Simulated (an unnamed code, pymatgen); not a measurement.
## Powder indexing, worked

The list is the powder pattern of one crystalline phase, taken with Cu Kα1 X-rays, λ = 1.54056 Å. Its formula is ScCd2Si2. Its calculated density is 5.37 g/cm³.

Calculated pattern (pymatgen): kinematic powder X-ray diffraction, neutral independent atoms without anomalous dispersion, Lorentz-polarisation factor of an unpolarised beam without monochromator, no thermal factor. Listed are lines of intensity 1 or more between 10° and 85°.

```csv
2θ (°),d (Å),I
14.525,6.0934,58.3
29.290,3.0467,24.0
31.086,2.8746,12.1
31.098,2.8735,4.9
34.469,2.5998,100.0
43.235,2.0908,30.5
43.244,2.0904,5.9
44.538,2.0326,29.7
44.573,2.0311,7.7
47.092,1.9282,12.5
54.201,1.6909,16.1
55.315,1.6594,1.6
55.337,1.6588,13.5
57.542,1.6004,1.3
60.749,1.5233,3.9
63.818,1.4573,3.5
64.813,1.4373,9.2
64.840,1.4368,9.7
66.821,1.3989,4.2
69.817,1.3460,4.7
72.679,1.2999,6.3
73.623,1.2856,1.9
75.522,1.2579,18.5
75.554,1.2574,1.1
78.380,1.2190,7.2
81.134,1.1844,9.4
82.072,1.1733,5.1
```

Find the lattice, the cell and the symmetry.

A cell with tetragonal axes accounts for every line: 1/d² = (h² + k²)/a² + l²/c². Least squares over the listed lines gives 1/a² = 0.060509 and 1/c² = 0.006733 Å⁻².

```
2θ (°)  1/d² obs  hkl  1/d² calc
14.525   0.02693  002    0.02693
29.290   0.10774  004    0.10773
31.086   0.12102  110    0.12102
31.098   0.12111  103    0.12111
34.469   0.14795  112    0.14795
43.235   0.22875  114    0.22875
43.244   0.22884  105    0.22884
44.538   0.24204  200    0.24204
44.573   0.24240  006    0.24240
47.092   0.26897  202    0.26897
54.201   0.34977  204    0.34977
55.315   0.36315  213    0.36314
55.337   0.36342  116    0.36342
57.542   0.39044  107    0.39044
60.749   0.43093  008    0.43093
63.818   0.47088  215    0.47088
64.813   0.48407  220    0.48407
64.840   0.48443  206    0.48443
```

(The table shows the first 18 lines; the rest index alike.) Cell: a = 4.0653 Å, c = 12.1867 Å; volume 201.4 Å³.

All indices obey h+k+l=2n, so the lattice is body-centred (I). The space group sets no further condition on zones or rows. Absences alone leave I4, I-4, I4/m, I422, I4mm, I-4m2, I-42m and I4/mmm; intensities must choose among them.

Z = ρV/(1.6605 M) = 5.37 × 201.4/(1.6605 × 325.95) = 2.00, so Z = 2.

The pattern was computed from this structure, ScCd₂Si₂, I4/mmm (no. 139):

| site | atom | x | y | z |
| --- | --- | --- | --- | --- |
| 4d | Cd | 1/2 | 0 | 1/4 |
| 2a | Sc | 0 | 0 | 0 |
| 4e | Si | 0 | 0 | 0.4059 |

The structure is made up (other elements in a known structure type) and was relaxed with DFT (PBE) in that symmetry; it need not be stable.

What the underlying runs cost (ScCd2Si2), all on 4 threads of Arm Neoverse V2, shared host:

| program | run | level | atoms | k-mesh | cutoff | wall time |
| --- | --- | --- | --- | --- | --- | --- |
| pymatgen | X-ray powder pattern | – | – | – | – | 1.2 s |
| unnamed code | cell relaxation | PBE | 5 | 9×9×9 | 420 eV | 25 s |

[Logs are printed without paths, hosts, clocks, repeated set-up lines and the standing remarks that a program may print on its own settings, such as how far it seeks lower states.]

[A formula made up here can match a known compound.]
